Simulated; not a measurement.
# Band gap of Ti2CO2 (MXene monolayer) from density functionals to GW

What gap does each level of theory give for Ti2CO2 (MXene monolayer), and in what time?

Program: an electronic-structure code. Level of theory: density functionals, hybrids and G0W0, plane waves, PAW. Results are calculated unless marked as measured.

### Step 1. The starting structure

The cell holds 5 atoms: 1 C, 2 Ti and 2 O. Its edges and angles: a = 3.010 Å, b = 3.010 Å, c = 32.100 Å, α = 90.0°, β = 90.0°, γ = 120.0°. It derives from C1O2Ti2. Vacuum lies along c.

Coordinates:

```cif
data_structure
_symmetry_space_group_name_H-M 'P 1'
_symmetry_Int_Tables_number 1
_cell_length_a 3.0103
_cell_length_b 3.0103
_cell_length_c 32.1000
_cell_angle_alpha 90.000
_cell_angle_beta 90.000
_cell_angle_gamma 120.000
_cell_volume 251.91
loop_
_atom_site_label
_atom_site_type_symbol
_atom_site_fract_x
_atom_site_fract_y
_atom_site_fract_z
_atom_site_occupancy
C1 C 0.00000 0.00000 0.50000 1
Ti2 Ti 0.33333 0.66667 0.54054 1
Ti3 Ti 0.66667 0.33333 0.45946 1
O4 O 0.66667 0.33333 0.56901 1
O5 O 0.33333 0.66667 0.43099 1
```

The structure was relaxed with PBE-D3(BJ). At the settings of the band run the largest force is still 0.10 eV/Å. The runs that relaxed it are not among those shown. The Coulomb interaction is cut off across the vacuum.

The logs state that the PAW files were generated under PBE.

### Step 2. PBE on the 9×9×1 mesh

Levels along a band path and on the mesh show where this functional puts the band edges.

This step: DFT, PBE, plane waves, PAW; PAW set soft_1.

Input file input.yaml:

```yaml
crystal:
  lattice:
    - [3.0102786334, 0.0, 0.0]
    - [-1.5051393167, 2.606977769, 0.0]
    - [0.0, 0.0, 32.1]
  atoms:
    - { symbol: C, position: [0.0, 0.0, 0.5] }
    - { symbol: Ti, position: [0.3333333333, 0.6666666667, 0.5405404827] }
    - { symbol: Ti, position: [0.6666666667, 0.3333333333, 0.4594595173] }
    - { symbol: O, position: [0.6666666667, 0.3333333333, 0.5690138949] }
    - { symbol: O, position: [0.3333333333, 0.6666666667, 0.4309861051] }
  periodic: [true, true, false]
kpoints:
  mp_grid: { grid: [9, 9, 1] }
  band_path:
    path:
      - [0, 0, 0]
      - [0.5, 0, 0]
      - [0.3333333333333, 0.3333333333333, 0]
      - [0, 0, 0]
    npoints: 10
hamiltonian:
  xc: pbe
  pseudopotentials: { kind: paw, paw: { folder: soft_1 } }
scf:
  occupations: { method: fermi_dirac, width: 0.02 }
  n_extra_bands: 5
output:
  eigenvalues: true
  forces: true
  stress: true
  write_density: true
  write_potential: true
  elf: true
  volumetric_format: npy
```

Run with:

```bash
> dft run input.yaml --threads 3 --pin off --max-ram 92160MiB --backend cuda --events-out ev --progress --plain --runs-dir out --devices 1 --max-vram 13GiB
```

Numbers of over 12 decimals in the logs are rounded to 6 here.

The log of the run:

```text
scf.n_extra_bands = 5 over 20 filled bands (N_el = 40.0): the run solves 25 bands
GPUs: using 1 of 1 available (devices: 1).
Engine: dft, x86_64-unknown-linux-gnu
Pseudopotentials: kind: paw
Pseudopotential: C, paw, valence charge 4, recommended cutoff 420 eV (normal), soft_1/C.paw
Pseudopotential: Ti, paw, valence charge 12, recommended cutoff 420 eV (normal), soft_1/Ti.paw
Pseudopotential: O, paw, valence charge 6, recommended cutoff 420 eV (normal), soft_1/O.paw
Functional definition: PBE
  parameter kappa = 0.804
  parameter beta = 0.066725
  exchange = pbe_x(kappa = kappa, mu = beta*pi^2/3)
  correlation = pbe_c(beta = beta)
device memory: the entry about to start is reckoned to put 2.0 GiB on a device that reports 34.4 GiB free (of which the cap on the GPU budget leaves the run 13.0 GiB)
GPU FFT provider: cuFFT
GPU libraries: cuBLAS 13.8.2, cuFFT 12.4.0, cuSOLVER 12.3.4
Crystal: 5 atoms, lattice volume = 251.912 Å³
Basis set: ecut = 420 eV, 4763 PW (Γ), exchange–correlation on 48×48×432 points (8 copies of the dense FFT grid, shifted against one another)
Bands: 25, of which v1, the nominal top of the filled ones, is band 20 counted from 1 (19 counted from 0)
Symmetry: 12 space group operations
Space group: P-3m1 (ITA 164), of the structure as read, at distance tolerance 6.3e-5 Å
k-points: 12 of 81
Non-local potential: C, projectors of the file, l = 0: 2, l = 1: 2, l = 2: 1
Non-local potential: Ti, projectors of the file, l = 0: 3, l = 1: 2, l = 2: 3, l = 3: 1
Non-local potential: O, projectors of the file, l = 0: 2, l = 1: 2, l = 2: 1
PAW form: soft (Blöchl's): semilocal exchange-correlation on the pseudo side does not see the compensation charge
PAW one-centre angular grid: C, 110 points (default); XC on 64 Gauss nodes
PAW one-centre angular grid: Ti, 590 points (default); XC on 64 Gauss nodes
PAW one-centre angular grid: O, 110 points (default); XC on 64 Gauss nodes
Initial density: superposition of atomic densities (neutral atoms: chi_scale 0, normalization atom)
Initial wavefunctions: pseudopotential atomic-orbital guess
GPU buffer pool allocated for 124416 grid points (all kernels)
GPU transforms: local potential and band sums: pruned to the plane-wave sphere, on 24×24×216
Functional: x = pbe(κ = 0.804, μ = 0.219515), c = pbe(β = 0.066725)
SCF iter   1: F=—  HF=-6397.643083 eV  |F-HF|=—  |Δ(HF+E_count)|=         —  Δρ=1.02e-1  dr2=3.10e1  ethr=3.10e-3  ⟨swp⟩=11.3  Hψ=2144  notcnv=0
preconditioner: auto → Resta (q_TF=auto, 2.008 Å⁻¹)  ε∞=2.0  [insulator: Δε(μ)=2.846 eV  Ē_g=11.225 eV  σ=0.020 eV  W_gap=1.00  n_scr=20 (ndim 8)  ℏωp=11.5 eV  f_vac=0.753  D(μ)=0.00/eV (n_scr^D=0)  ε∞_Penn≈2.0  vacuum switching on, ρ_ref=9.1e-3 e/Å³]
SCF iter   2: F=—  HF=-6394.855566 eV  |F-HF|=—  |Δ(HF+E_count)|=    2.79e0  Δρ=1.17e-1  dr2=3.74e1  ethr=3.10e-3  ⟨swp⟩=5.9  Hψ=1114  notcnv=0  defer=12
preconditioner: auto → LDOS  [insulator: Δε(μ)=0.057 eV  Ē_g=7.229 eV  σ=0.020 eV  W_gap=0.59  n_scr=20 (ndim 8)  ℏωp=11.5 eV  f_vac=0.760  D(μ)=2.33/eV (n_scr^D=12)  ε∞_Penn≈3.5  β→1.0]
SCF iter   3: F=—  HF=-6390.663181 eV  |F-HF|=—  |Δ(HF+E_count)|=    4.19e0  Δρ=2.10e-2  dr2=1.29e0  ethr=3.10e-3  ⟨swp⟩=5.1  Hψ=956  notcnv=0
SCF iter   4: F=—  HF=-6390.421088 eV  |F-HF|=—  |Δ(HF+E_count)|=   2.42e-1  Δρ=5.69e-3  dr2=9.78e-2  ethr=3.10e-3  ⟨swp⟩=2.9  Hψ=570  notcnv=0
SCF iter   5: F=—  HF=-6390.433881 eV  |F-HF|=—  |Δ(HF+E_count)|=   1.28e-2  Δρ=4.69e-3  dr2=7.53e-2  ethr=2.45e-4  ⟨swp⟩=4.3  Hψ=858  notcnv=0
SCF iter   6: F=—  HF=-6390.422346 eV  |F-HF|=—  |Δ(HF+E_count)|=   1.15e-2  Δρ=2.82e-3  dr2=2.15e-2  ethr=1.88e-4  ⟨swp⟩=2.9  Hψ=531  notcnv=0
SCF iter   7: F=—  HF=-6390.418492 eV  |F-HF|=—  |Δ(HF+E_count)|=   3.85e-3  Δρ=5.21e-4  dr2=1.02e-3  ethr=5.39e-5  ⟨swp⟩=4.1  Hψ=719  notcnv=0
SCF iter   8: F=—  HF=-6390.418350 eV  |F-HF|=—  |Δ(HF+E_count)|=   1.43e-4  Δρ=2.31e-4  dr2=1.49e-4  ethr=2.55e-6  ⟨swp⟩=3.3  Hψ=614  notcnv=0
SCF iter   9: F=—  HF=-6390.418053 eV  |F-HF|=—  |Δ(HF+E_count)|=   2.97e-4  Δρ=5.22e-5  dr2=9.24e-6  ethr=3.73e-7  ⟨swp⟩=3.2  Hψ=639  notcnv=0
SCF iter  10: F=—  HF=-6390.418441 eV  |F-HF|=—  |Δ(HF+E_count)|=   3.88e-4  Δρ=1.76e-5  dr2=6.99e-7  ethr=2.31e-8  ⟨swp⟩=3.4  Hψ=645  notcnv=0
SCF iter  11: F=-6390.418441 eV  HF=-6390.418441 eV  |F-HF|=1.09e-8  |Δ(HF+E_count)|=   1.55e-7  Δρ=2.99e-6  dr2=2.00e-8  ethr=2.50e-10  ⟨swp⟩=19.0  Hψ=3882  notcnv=0
SCF 1 converged in 11 iterations: F = -6390.418441 eV  dr2 = 2.00e-8
[...]
device memory: the entry about to start is reckoned to put 2.2 GiB on a device that reports 37.8 GiB free (of which the cap on the GPU budget leaves the run 13.0 GiB)
NSCF: frozen V_eff on 31 k-points, pencils in batches of 32, up to order 112
WARN: The output density's exchange-correlation potential varies sharply where the density is thin. Do not read a vacuum level from v_tot or v_xc, or from such a field of the output density. On a cell that repeats whose density bears no net charge and no dipole along the vacuum's axis use v_es (v_loc + v_h of the components); under efield.dipole_correction with no amplitude use v_es + v_field, which holds any externa [...]
SCF converged after 11 iterations
Free energy (F): -6390.418441 eV
Harris-Foulkes:  -6390.418441 eV  (|F-HF|=1.09e-8)
Internal energy: -6390.418430 eV  (E = F + TS)
E sigma→0 (E₀):  -6390.418435 eV
Entropy (-TS):   -0.000010 eV (-0.002 meV/atom)
Fermi energy:    -5.684760 eV
--- Per-component energies (eV) ---
  E_band       = -1036.438583
  E_kinetic    = 982.900331
  E_local      = -115667.114060  (includes V_loc(G=0)·N_el)
  E_nonlocal   = 244.545277
  E_hartree    = 57186.787454
  E_xc         = -424.967483
  E_vxc        = -534.898475  (∫ρ·V_xc dr)
  E_paw        = -2505.615797  (= ΣΔE_a)
  E_vpaw       = -435.465999  (= ΣTr[D̂ρ^β])
  E_aug_tail   = 0.001439  (compensation charges beyond the density's cutoff)
  E_ewald      = 53793.044409
  E_smearing   = -0.000010  (= −TS)
  E_closure    = -0.000000  (closes the sum)
  Σ components = -6390.418441   (vs F -6390.418441, Δ=0.00e0)
--- Forces (eV/Å), atoms counted from 1 ---
  atom   1  C     -0.00000000    -0.00000000     0.00000000
  atom   2  Ti     0.00000000    -0.00000000     0.10205408
  atom   3  Ti     0.00000000     0.00000000    -0.10205408
  atom   4  O     -0.00000000    -0.00000000     0.04984584
  atom   5  O      0.00000000     0.00000000    -0.04984584
  max |Σ_I F_I| component: 8.33e-17 eV/Å
--- 2D stress c σ (N/m, compression-positive) ---
        2.536971       0.000000       0.000000
        0.000000       2.536971       0.000000
        0.000000       0.000000       0.000000
  P = ½ c Tr σ = 2.5370 N/m
--- Band table (eV; the first three rows and the last of 12) ---
  k-point 0: bands = [... 16 lower, -10.3483, -6.9724, -5.8337, -5.8337, -5.1737, -5.1737, -4.3454, -4.3454, ... 1 higher]
  k-point 1: bands = [... 16 lower, -10.0581, -6.9805, -6.7970, -6.5100, -5.0259, -4.5780, -4.3487, -4.2139, ... 1 higher]
  k-point 2: bands = [... 16 lower, -9.7347, -8.4593, -7.1563, -7.0767, -5.2124, -4.4009, -4.0479, -3.5434, ... 1 higher]
  k-point 11: bands = [... 16 lower, -9.9218, -9.0071, -8.7019, -8.7019, -4.6455, -4.2169, -4.2169, -3.3944, ... 1 higher]
```

Elapsed: 13 s, on 1 × NVIDIA H100 80GB HBM3 (shared by 6 runs) with 3 threads of AMD EPYC 7R13 (Zen 3), shared host; peak memory 0.99 GiB.

In the SCF lines HF is the Harris–Foulkes energy and dr2 the Hartree energy of the density residual, in eV; the loop may stop once dr2 is under the threshold and the program's other checks hold. Hψ counts applications of the Hamiltonian.

Numbers from this step:

```yaml
filled_bands: 20
gap: 0.3037 eV
valence_top_at: Γ
conduction_bottom_at: M
least_direct_gap: 0.6600 eV
cell_height: 32.10 Å
thickness_between_outer_atoms: 4.431 Å
ionisation_potential_top_face: 5.834 eV
electron_affinity_top_face: 5.530 eV
```

Over mesh and path the gap is 0.304 eV, from k = Γ to k = (0.500, 0.000, 0.000). The least direct gap found is 0.660 eV, at k = Γ. The program's warnings for this run: xc potential rough in thin density.

### Step 3. PBE+SOC on the 9×9×1 mesh

This run has two-component orbitals with spin-orbit coupling.

This step: DFT, PBE with spin-orbit coupling, plane waves, PAW; PAW set soft_1.

input.yaml, as its differences from that of step 2:

```diff
@@ -15,14 +15,13 @@
   band_path:
-    path:
-      - [0, 0, 0]
-      - [0.5, 0, 0]
-      - [0.3333333333333, 0.3333333333333, 0]
-      - [0, 0, 0]
-    npoints: 10
+    path: [[0.0, 0.0, 0.0], [0.5, 0.0, 0.0], [0.3333333333, 0.3333333333, 0.0]]
+    npoints: 1
 hamiltonian:
   xc: pbe
-  pseudopotentials: { kind: paw, paw: { folder: soft_1 } }
+  pseudopotentials: { kind: paw_fr, paw: { folder: soft_1 } }
 scf:
   occupations: { method: fermi_dirac, width: 0.02 }
-  n_extra_bands: 5
+  n_extra_bands: 10
+magnetization:
+  noncollinear: true
+  spin_orbit: true
 output:
@@ -31,5 +30 @@
   stress: true
-  write_density: true
-  write_potential: true
-  elf: true
-  volumetric_format: npy
```

The log of the run:

```text
[...]
GPUs: using 1 of 1 available (devices: 1).
[...]
non-collinear run that drives no moment, with spin-orbit: no starting moment large enough to seed its density (crystal.atoms[].spin), no starting occupations that ask for one, no magnetisation constraint and no magnetic field, so the semilocal B_xc is pinned to zero
[...]
GPU FFT provider: cuFFT
GPU libraries: cuBLAS 13.8.2, cuFFT 12.4.0, cuSOLVER 12.3.4
Crystal: 5 atoms, lattice volume = 251.912 Å³
Basis set: ecut = 420 eV, 4763 PW (Γ), exchange–correlation on 48×48×432 points (8 copies of the dense FFT grid, shifted against one another)
Bands: 50, of which v1, the nominal top of the filled ones, is band 40 counted from 1 (39 counted from 0)
Symmetry: 12 space group operations + 12 with time reversal
[...]
k-points: 12 of 81
[...]
atom   1  C      0.00000000    -0.00000000     0.00000000
  atom   2  Ti     0.00000000    -0.00000000     0.10200948
  atom   3  Ti    -0.00000000     0.00000000    -0.10200948
  atom   4  O     -0.00000000    -0.00000000     0.04988102
  atom   5  O     -0.00000000     0.00000000    -0.04988102
  max |Σ_I F_I| component: 1.39e-17 eV/Å
--- 2D stress c σ (N/m, compression-positive) ---
        2.535861       0.000000       0.000000
        0.000000       2.535861       0.000000
        0.000000       0.000000       0.000000
  P = ½ c Tr σ = 2.5359 N/m
--- Band table (eV; the first three rows and the last of 12) ---
  k-point 0: bands = [... 36 lower, -5.8426, -5.8426, -5.8253, -5.8253, -5.1750, -5.1750, -5.1730, -5.1730, ... 6 higher]
  k-point 1: bands = [... 36 lower, -6.7972, -6.7972, -6.5101, -6.5101, -5.0262, -5.0262, -4.5783, -4.5783, ... 6 higher]
  k-point 2: bands = [... 36 lower, -7.1572, -7.1572, -7.0763, -7.0763, -5.2126, -5.2126, -4.4011, -4.4011, ... 6 higher]
  k-point 11: bands = [... 36 lower, -8.7032, -8.7032, -8.7008, -8.7008, -4.6457, -4.6457, -4.2178, -4.2178, ... 6 higher]
[key lines of the parts left out:]
SCF converged after 9 iterations
Magnetization: |M| = 0.0000 μB,  M = (+0.0000, +0.0000, +0.0000) μB
Free energy (F): -6390.561685 eV
Fermi energy:    -5.684078 eV
```

It took 8.7 s on 1 × NVIDIA H100 80GB HBM3 (shared by 6 runs) with 3 threads; peak memory 1 GiB.

Numbers from this step:

| Quantity | Value |
| --- | --- |
| gap | 0.2951 eV |
| valence top at | Γ |
| conduction bottom at | M |
| least direct gap | 0.6503 eV |
| cell height | 32.10 Å |
| thickness between outer atoms | 4.431 Å |
| ionisation potential (top face) | 5.825 eV |
| electron affinity (top face) | 5.530 eV |

Over mesh and listed points the gap is 0.295 eV, from k = Γ to k = (0.500, 0.000, 0.000). The least direct gap found is 0.650 eV, at k = Γ. PBE+SOC against PBE: 0.295 − 0.304 = −0.009 eV, with the same mesh, set of files (read in its fully relativistic form for the spin-orbit run) and cutoff, and both edges at the same k points. The spin-orbit run sees mesh and listed points alone, so its gap is an upper bound: the coupling can move an edge off these points, and the change over the zone, its sign included where it is small, is not known.

### Step 4. HSE06 on the 9×9×1 mesh

HSE06 mixes in a quarter of exact exchange at short range.

This step: DFT, HSE06, plane waves, PAW; PAW set soft_1.

input.yaml, the sections that differ from step 3:

```yaml
hamiltonian:
  xc: hse06
  pseudopotentials: { kind: paw, paw: { folder: soft_1 } }
scf:
  occupations: { method: fixed }
  n_extra_bands: 5
output:
  eigenvalues: true
# crystal, kpoints: as in step 3
# magnetization: removed
```

The log of the run:

```text
[...]
GPUs: using 1 of 1 available (devices: 1).
[...]
davidson cushion auto → on  (no smearing: the cushion is to keep the highest requested band from converging to the state above it; pin scf.eigensolver.cushion to override)
[...]
GPU FFT provider: cuFFT
GPU libraries: cuBLAS 13.8.2, cuFFT 12.4.0, cuSOLVER 12.3.4
Crystal: 5 atoms, lattice volume = 251.912 Å³
Basis set: ecut = 420 eV, 4763 PW (Γ)
[...]
k-point 0: bands = [... 16 lower, -11.6474, -7.7482, -6.3873, -6.3873, -4.8976, -4.8976, -3.9340, -3.8473, ... 1 higher]
  k-point 1: bands = [... 16 lower, -11.3388, -7.6284, -7.5644, -7.0530, -4.7307, -4.2305, -3.9955, -3.7990, ... 1 higher]
  k-point 2: bands = [... 16 lower, -11.0168, -9.3262, -7.8982, -7.8207, -4.9767, -3.9644, -3.5941, -3.0464, ... 1 higher]
  k-point 11: bands = [... 16 lower, -11.2866, -10.0857, -9.7941, -9.7941, -4.2333, -3.7030, -3.7030, -2.7942, ... 1 higher]
  the weakly bound empty levels are not read free of the cell's end (exact_exchange)
[key lines of the parts left out:]
Free energy (F): -6389.226994 eV
Fermi energy:    -6.387300 eV
```

It took 39 s on 1 × NVIDIA H100 80GB HBM3 (shared by 6 runs) with 3 threads; peak memory 1.7 GiB.

This step gave:

| Item | Value |
| --- | --- |
| gap | 1.022 eV |
| valence top at | Γ |
| conduction bottom at | M |
| least direct gap | 1.490 eV |
| ionisation potential (top face) | 6.387 eV |
| electron affinity (top face) | 5.366 eV |
| exact-exchange fraction | 0.25 |

Over mesh and listed points the gap is 1.022 eV, from k = Γ to k = (0.500, 0.000, 0.000). The least direct gap found is 1.490 eV, at k = Γ. On the 9×9×1 mesh alone the same run gives 1.042 eV, so that mesh misses an edge of HSE06: 1.042 − 1.022 = +0.020 eV. HSE06 against PBE: 1.022 − 0.304 = +0.718 eV, with the same mesh, files and cutoff, and both edges at the same k points. The program's warnings for this run: metallic iterate.

### Step 5. G0W0@PBE, 9×9×1 mesh, 335 empty bands, screening to 70 eV, PAW set soft_1 files

G0W0 replaces the xc potential by a self-energy built once from the orbitals of the start. Levels are corrected in the window of bands that the input names, at points of the mesh.

This step: G0W0 on PBE, plane waves, PAW; PAW set soft_1.

input.yaml, as its differences from that of step 4:

```diff
@@ -14,7 +14,4 @@
   mp_grid: { grid: [9, 9, 1] }
-  band_path:
-    path: [[0.0, 0.0, 0.0], [0.5, 0.0, 0.0], [0.3333333333, 0.3333333333, 0.0]]
-    npoints: 1
 hamiltonian:
-  xc: hse06
+  xc: pbe
   pseudopotentials: { kind: paw, paw: { folder: soft_1 } }
@@ -22,4 +19,8 @@
   occupations: { method: fixed }
-  n_extra_bands: 5
-output:
-  eigenvalues: true
+  convergence: { dr2_threshold: 1.0e-10 }
+gw:
+  n_empty_bands: 335
+  ecut_chi: 70.0
+  qp_bands: [v2, c2]
+  qp_kpoints: band_edges
+  screening: { model: contour_deformation }
```

The log of the run:

```text
GPUs: using 1 of 1 available (devices: 1).
[...]
GPU FFT provider: cuFFT
GPU libraries: cuBLAS 13.8.2, cuFFT 12.4.0, cuSOLVER 12.3.4
Crystal: 5 atoms, lattice volume = 251.912 Å³
Basis set: ecut = 420 eV, 4763 PW (Γ)
Bands: 25, of which v1, the nominal top of the filled ones, is band 20 counted from 1 (19 counted from 0)
Symmetry: 12 space group operations
[...]
k-points: 12 of 81
[...]
8    21     -5.1711   -13.9242    -5.1676   -20.2475  0.6304    -4.1747    -4.0154  root ?
[...]
11    19     -8.7018   -22.5233     3.7289   -18.9080  0.6114    -8.5899    -8.5882  root
    11    20     -8.7018   -22.5233     3.7289   -18.9080  0.6114    -8.5899    -8.5882  root
    11    21     -4.6455   -13.8319    -6.6275   -21.7473  0.6172    -3.4464    -3.3577  root
    11    22     -4.2169   -13.2300    -7.3721   -21.8761  0.6049    -3.0218    -2.9429  root
[key lines of the parts left out:]
SCF converged after 14 iterations
Free energy (F): -6390.418442 eV
Fermi energy:    -5.833643 eV
```

Wall time 43 s (1 × NVIDIA H100 80GB HBM3 (shared by 6 runs) with 3 threads); peak memory 1.8 GiB.

Numbers from this step:

```
bands summed                                    : 355
plane waves in the screening matrix             : 319
G0W0 gap over the corrected points              : 1.197 eV
k of the valence top                            : 0, 0, 0
k of the conduction bottom                      : 0, 0.4444, 0
starting gap on the mesh                        : 0.3199 eV
Z at the valence top                            : 0.6560
Z at the conduction bottom                      : 0.6380
least direct G0W0 gap over the corrected points : 1.622 eV
```

Over 10 of 12 irreducible mesh points the G0W0 gap is 1.197 eV, from k = Γ to k = (0.000, 0.444, 0.000). The PBE gap of this run on the mesh is 0.320 eV. The two states that bound the G0W0 gap lie that far apart at the start, so the correction of the gap is 1.197 − 0.320 = +0.877 eV. The program's warnings for this run: metallic iterate. The program marks 12 of the 40 corrected levels as in doubt (energies apart), among them the conduction bottom.

[end of part 1 of 2]

[Paths, hosts, dates, memory and timing lines, banners, echoed tables and standing remarks are left out of the program output.]

[Logs are printed without paths, hosts, clocks, repeated set-up lines and the standing remarks that a program may print on its own settings, such as how far it seeks lower states.]

[Runs of the session that timed out or met a known fault of the program may be left out.]

[Cells called generated may have been cut or substituted from an entry of the Crystallography Open Database or the Materials Project.]

[Hosts, paths, dates, database ids (printed as entryN), source tags and the programs' standing remarks are cut or masked in the printed files.]
